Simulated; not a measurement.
# Simulated STM of Ir(100)-(3x1)-Pb surface alloy, part 3 of 3

Wanted: filled- and empty-state images of Ir(100)-(3x1)-Pb surface alloy.

Plane-wave DFT, PBE-D3(BJ), built-in PAW (the session's first sound run).

So far, work function, upper face (eV): step 2 (relaxation) 4.41; step 3 (images and spectra) 4.42.

## (4) A changed input

Level of this step: plane-wave DFT, PBE-D3(BJ), built-in PAW; Tersoff-Hamann images.

A run with a changed input: it repeats the earlier run that gave the images with kpoints.mp_grid.grid from [8, 22, 1] to [2, 6, 1]; its output block differs too.

input.yaml

```yaml
crystal:
  lattice:
    - [8.1458701193, 0.0, 0.0]
    - [0.0, 2.7152900398, 0.0]
    - [0.0, 0.0, 23.14]
  atoms:
    - { symbol: Ir, position: [0.1666666667, 0.5, 0.3673292999] }
    - { symbol: Ir, position: [0.5000000017, 0.5, 0.3673292999] }
    - { symbol: Ir, position: [0.8333333317, 0.5, 0.3673292999] }
    - { symbol: Ir, position: [1.7e-09, 0.0, 0.4503025065] }
    - { symbol: Ir, position: [0.3333333317, 0.0, 0.4503025065] }
    - { symbol: Ir, position: [0.6666666667, 0.0, 0.4503025065] }
    - { symbol: Ir, position: [0.1666666667, 0.5, 0.5323455362] }
    - { symbol: Ir, position: [0.5031636273, 0.5, 0.5336905007] }
    - { symbol: Ir, position: [0.8301697061, 0.5, 0.5336905007] }
    - { symbol: Ir, position: [0.0039625548, 0.0, 0.612784902] }
    - { symbol: Ir, position: [0.3293707786, 0.0, 0.612784902] }
    - { symbol: Pb, position: [0.6666666667, 0.0, 0.6444293913] }
kpoints:
  mp_grid: { grid: [2, 6, 1] }
hamiltonian:
  xc: pbe
  dispersion: d3bj
scf:
  occupations: { method: fermi_dirac, width: 0.05 }
  convergence: { dr2_threshold: 1.0e-09 }
  n_extra_bands: 25
efield:
  axis: 3
  dipole_correction: true
  ramp_position: 0.97
  ramp_width: 0.06
output:
  band_densities: [{ e_range: [-1.0, 0] }, { e_range: [0, 1.0] }]
  write_potential: true
  write_density: true
  volumetric_format: npy
```

The run is started by

```bash
$ dft run input.yaml --threads 4 --pin off --max-ram 6144MiB --backend cpu --events-out ev --progress --plain --runs-dir out
```

Numbers of over 12 decimals in the logs are rounded to 6 here.

Output:

```text
[...]
Crystal: 12 atoms, lattice volume = 511.820 Å³
Basis set: ecut = 420 eV, 10107 PW (Γ)
Bands: 126, of which v1, the nominal top of the filled ones, is band 101 counted from 1 (100 counted from 0)
Symmetry: 4 space group operations
[...]
k-points: 8 of 12
[...]
SCF iter   1: F=—  HF=-143193.413036 eV  |F-HF|=—  |Δ(HF+E_count)|=         —  Δρ=9.18e-3  dr2=2.20e0  ethr=1.77e-3  p=0.146 e·Å  D=5.18e-2 V/Å  ΔV_dip=-1.20 eV  dr2_dipole=1.31e-1  V_vac-E_F(+/−)=4.05/5.25 eV  ⟨swp⟩=8.4  Hψ=4792  notcnv=0  defer=26
[...]
SCF iter  11: F=-143193.325988 eV  HF=-143193.325988 eV  |F-HF|=6.98e-10  |Δ(HF+E_count)|=   5.97e-9  Δρ=2.28e-7  dr2=4.29e-10  ethr=1.00e-12  p=0.131 e·Å  D=4.65e-2 V/Å  ΔV_dip=-1.08 eV  dr2_dipole=2.61e-12  V_vac-E_F(+/−)=4.41/5.48 eV  ⟨swp⟩=16.0  Hψ=4010  notcnv=0
SCF 1 converged in 11 iterations: F = -143193.325988 eV  dr2 = 4.29e-10
[...]
SCF converged after 11 iterations
Free energy (F): -143193.325988 eV
[...]
Internal energy: -143193.215374 eV  (E = F + TS)
E sigma→0 (E₀):  -143193.270681 eV
Entropy (-TS):   -0.110614 eV (-9.218 meV/atom)
Fermi energy:    5.235090 eV
Dipole field:    D = 0.046460 V/Å  (p = 0.131413 e·Å, saw-weighted, corrected)
Work function:   Φ+ = 4.4090 eV   Φ− = 5.4841 eV
[...]
--- Band table (eV; the first three rows and the last of 8) ---
  k-point 0: bands = [... 97 lower, 4.7895, 4.9006, 5.0512, 5.1630, 5.2770, 5.4158, 5.5286, 5.6844, ... 21 higher]
  k-point 1: bands = [... 97 lower, 4.3798, 4.5877, 4.8548, 4.9188, 5.1098, 5.2754, 5.3703, 5.5465, ... 21 higher]
  k-point 2: bands = [... 97 lower, 4.8206, 4.9860, 5.0711, 5.1101, 5.3507, 5.3935, 5.5308, 5.5824, ... 21 higher]
  k-point 7: bands = [... 97 lower, 5.6633, 5.7005, 5.8183, 5.9826, 6.2461, 6.5727, 6.8266, 6.9835, ... 21 higher]
--- Band densities, each state counted as filled ---
  window                                       electrons  max residual (eV)  cut levels
  e_range: [-1, 0]                             15.500000             2.5e-6           0
  e_range: [0, 1]                              14.166667             2.6e-4           0
```

Run time: 18 s. Hardware: 4 threads of Intel Xeon Platinum 8259CL at 2.50GHz (Skylake/Cascade Lake), shared host; peak memory 1.7 GiB; 64 s of CPU time.

| quantity | this run | earlier run | difference |
| --- | --- | --- | --- |
| work function, upper face (eV) | 4.409 | 4.423 | -0.014 |
| work function, lower face (eV) | 5.484 | 5.524 | -0.040 |
| dipole along the normal (e·Å) | 0.1314 | 0.1346 | -0.0032 |
| decay constant at -1 V (Å⁻¹) | 1.218 | 1.191 | 0.027 |
| corrugation at -1 V, setpoint from 2.5 Å (Å) | 0.3492 | 0.4870 | -0.14 |
| decay constant at +1 V (Å⁻¹) | 1.022 | 1.093 | -0.071 |
| corrugation at +1 V, setpoint from 2.5 Å (Å) | 1.184 | 0.8029 | 0.38 |

What moves beyond 0.01 in its unit (for the dipole 0.5 % and 5e-5 e·Å, for corrugations under 0.1 Å a tenth of their size): corrugation at +1 V, setpoint from 2.5 Å (+0.381 Å), corrugation at -1 V, setpoint from 2.5 Å (-0.138 Å), decay constant at +1 V (-0.0708 Å⁻¹), dipole along the normal (-0.00323 e·Å) and work function, lower face (-0.0403 eV), among others.

The change shows in the results, which are not taken further.

## (5) The same run with other settings: scf.n_extra_bands = 4

Another changed input: it repeats the earlier run that gave the images with scf.n_extra_bands from 25 to 4; its output block differs too.

Changes to input.yaml since step 4:

```diff
@@ -19,3 +19,3 @@
 kpoints:
-  mp_grid: { grid: [2, 6, 1] }
+  mp_grid: { grid: [8, 22, 1] }
 hamiltonian:
@@ -26,3 +26,3 @@
   convergence: { dr2_threshold: 1.0e-09 }
-  n_extra_bands: 25
+  n_extra_bands: 4
 efield:
```

Output:

```text
[...]
Crystal: 12 atoms, lattice volume = 511.820 Å³
Basis set: ecut = 420 eV, 10107 PW (Γ)
Bands: 105, of which v1, the nominal top of the filled ones, is band 101 counted from 1 (100 counted from 0)
Symmetry: 4 space group operations
[...]
k-points: 60 of 176
[...]
SCF iter   1: F=—  HF=-143193.588136 eV  |F-HF|=—  |Δ(HF+E_count)|=         —  Δρ=8.98e-3  dr2=2.83e0  ethr=1.77e-3  p=0.146 e·Å  D=5.18e-2 V/Å  ΔV_dip=-1.20 eV  dr2_dipole=1.99e-1  V_vac-E_F(+/−)=4.03/5.23 eV  ⟨swp⟩=7.2  Hψ=29762  notcnv=0
[...]
SCF iter  11: F=-143193.479395 eV  HF=-143193.479395 eV  |F-HF|=6.11e-10  |Δ(HF+E_count)|=   1.09e-8  Δρ=2.53e-7  dr2=7.33e-10  ethr=1.00e-12  p=0.135 e·Å  D=4.76e-2 V/Å  ΔV_dip=-1.10 eV  dr2_dipole=1.50e-11  V_vac-E_F(+/−)=4.42/5.52 eV  ⟨swp⟩=3.5  Hψ=16991  notcnv=0
SCF 1 converged in 11 iterations: F = -143193.479395 eV  dr2 = 7.33e-10
[...]
SCF converged after 11 iterations
Free energy (F): -143193.479395 eV
[...]
Internal energy: -143193.369096 eV  (E = F + TS)
E sigma→0 (E₀):  -143193.424245 eV
Entropy (-TS):   -0.110299 eV (-9.192 meV/atom)
Fermi energy:    5.232962 eV
Dipole field:    D = 0.047602 V/Å  (p = 0.134642 e·Å, saw-weighted, corrected)
Work function:   Φ+ = 4.4228 eV   Φ− = 5.5243 eV
[...]
--- Band table (eV; the first three rows and the last of 60) ---
  k-point 0: bands = [... 97 lower, 4.7466, 4.8771, 4.9976, 5.1194, 5.2511, 5.3722, 5.4989, 5.6103]
  k-point 1: bands = [... 97 lower, 4.7800, 4.8859, 4.9844, 5.0161, 5.1545, 5.2243, 5.4476, 5.5220]
  k-point 2: bands = [... 97 lower, 4.5632, 4.8004, 4.8026, 4.9777, 5.1736, 5.2327, 5.3394, 5.4142]
  k-point 59: bands = [... 97 lower, 5.6146, 5.6751, 5.7929, 5.9472, 6.1937, 6.5449, 6.7584, 6.8651]
--- Band densities, each state counted as filled ---
  window                                       electrons  max residual (eV)  cut levels
  e_range: [-1, 0]                             14.977273             5.7e-6           0
  e_range: [0, 1]                              14.579545             5.8e-6           0
```

The job ended after 3.8 min (4 threads; peak memory 3.9 GiB).

This step gave:

* energy at zero smearing: -143193.4242 eV
* step between the vacuum levels: -1.102 eV

Tip height over the top atom over a1 and a2. Constant current at the density 4.729e-04 e/Å^3, sample bias -1 V.

Ten even steps from '_' (2.27 Å) to '@' (2.75 Å):
```
==----::::::::::----==========++**##%%@@@@@@%%##**++========
==----::::..::::----====----==++**##%%@@@@@@%%##**++==----==
------::......::------------====**##%%@@@@@@%%##**====------
----::::......::::------------==++##%%@@@@@@%%##++==--------
----::..........::------------==++##%%@@@@@@%%##++==--------
--::::....__....::::------::--==++**%%%%@@%%%%**++==--::----
::::....______....::::::::::::--++**##%%%%%%##**++--::::::::
::::....______....::::::::::::--==**##%%%%%%##**==--::::::::
::::..__________..::::::::::::--==**##%%%%%%##**==--::::::::
::::..__________..::::::::::::--==**##%%%%%%##**==--::::::::
::::..__________..::::::::::::--==**##%%%%%%##**==--::::::::
::::....______....::::::::::::--==**##%%%%%%##**==--::::::::
::::....______....::::::::::::--++**##%%%%%%##**++--::::::::
--::::....__....::::------::--==++**%%%%@@%%%%**++==--::----
----::..........::------------==++##%%@@@@@@%%##++==--------
----::::......::::------------==++##%%@@@@@@%%##++==--------
------::......::------------====**##%%@@@@@@%%##**====------
==----::::..::::----====----==++**##%%@@@@@@%%##**++==----==
==----::::::::::----==========++**##%%@@@@@@%%##**++========
==----::::::::::----==========++**##@@@@@@@@@@##**++========
```
Columns: a1 from 0 to 0.967; rows upwards: a2 from 0 to 0.95.

Tip height over the top atom over a1 and a2. Constant current at the density 5.847e-04 e/Å^3, sample bias +1 V.

Ten even steps from '0' (2.05 Å) to '9' (2.86 Å):
```
433222223344444578999998754444
433221223344444578999998754444
333221223334444568999998654444
332211122333344568999998654433
332111112333334568899988654333
322110112233334567899987654333
222100012223333567899987653333
221100011222233467899987643322
221000001222223467899987643222
221000001222223467899987643222
221000001222223467899987643222
221100011222233467899987643322
222100012223333567899987653333
322110112233334567899987654333
332111112333334568899988654333
332211122333344568999998654433
333221223334444568999998654444
433221223344444578999998754444
433222223344444578999998754444
433222223344445578999998755444
```
Columns: a1 from 0 to 0.967; rows upwards: a2 from 0 to 0.95.

| quantity | this run | earlier run | difference |
| --- | --- | --- | --- |
| work function, upper face (eV) | 4.423 | 4.423 | -6.8e-5 |
| work function, lower face (eV) | 5.524 | 5.524 | -4.2e-5 |
| dipole along the normal (e·Å) | 0.1346 | 0.1346 | 3.2e-6 |
| decay constant at -1 V (Å⁻¹) | 1.191 | 1.191 | 8.2e-7 |
| corrugation at -1 V, setpoint from 2.5 Å (Å) | 0.4870 | 0.4870 | -2.7e-8 |
| decay constant at +1 V (Å⁻¹) | 1.093 | 1.093 | 5.1e-7 |
| corrugation at +1 V, setpoint from 2.5 Å (Å) | 0.8029 | 0.8029 | 1.3e-6 |

Nothing in the table moves by 0.01 in its unit (for the dipole 0.5 % and 5e-5 e·Å).

## (6) Summary of results

```
work function                                                         : 4.42 eV
filled states, sample bias -0.3 V, setpoint the mean density at 2.5 Å : corrugation 0.67 Å, highest over Pb
filled states, sample bias -0.3 V, setpoint the mean density at 4 Å   : corrugation 0.50 Å, highest over Pb
filled states, sample bias -1 V, setpoint the mean density at 2.5 Å   : corrugation 0.49 Å, highest over Pb
filled states, sample bias -1 V, setpoint the mean density at 4 Å     : corrugation 0.34 Å, highest over Pb
filled states, sample bias -2 V, setpoint the mean density at 2.5 Å   : corrugation 0.46 Å, highest over Pb
filled states, sample bias -2 V, setpoint the mean density at 4 Å     : corrugation 0.32 Å, highest over Pb
empty states, sample bias +0.3 V, setpoint the mean density at 2.5 Å  : corrugation 0.92 Å, highest over Pb
empty states, sample bias +0.3 V, setpoint the mean density at 4 Å    : corrugation 0.64 Å, highest over Pb
empty states, sample bias +1 V, setpoint the mean density at 2.5 Å    : corrugation 0.80 Å, highest over Pb
empty states, sample bias +1 V, setpoint the mean density at 4 Å      : corrugation 0.51 Å, highest over Pb
empty states, sample bias +2 V, setpoint the mean density at 2.5 Å    : corrugation 1.2 Å, highest over Pb
empty states, sample bias +2 V, setpoint the mean density at 4 Å      : corrugation 0.92 Å, highest over Pb
```

The bright spots lie over Pb in the filled states and over Pb in the empty states, with corrugations from 0.32 to 1.2 Å. Between 3 and 5 Å the density falls as exp(−2κz) with κ from 0.95 to 1.22 Å⁻¹, so the current drops by a factor of 6.7 to 12 per ångström. The Tersoff-Hamann model takes an s-wave tip and leaves out forces between tip and sample. Images nearer than 3 Å are at the edge of what it can describe. The in-plane cell was held at the value typed in, not relaxed. Spin-orbit coupling is left out, which matters for the bands of elements this heavy.

[Logs are printed without paths, hosts, clocks, repeated set-up lines and the standing remarks that a program may print on its own settings, such as how far it seeks lower states.]

[Hosts, paths, dates, database ids (printed as entryN), source tags and the programs' standing remarks are cut or masked in the printed files.]
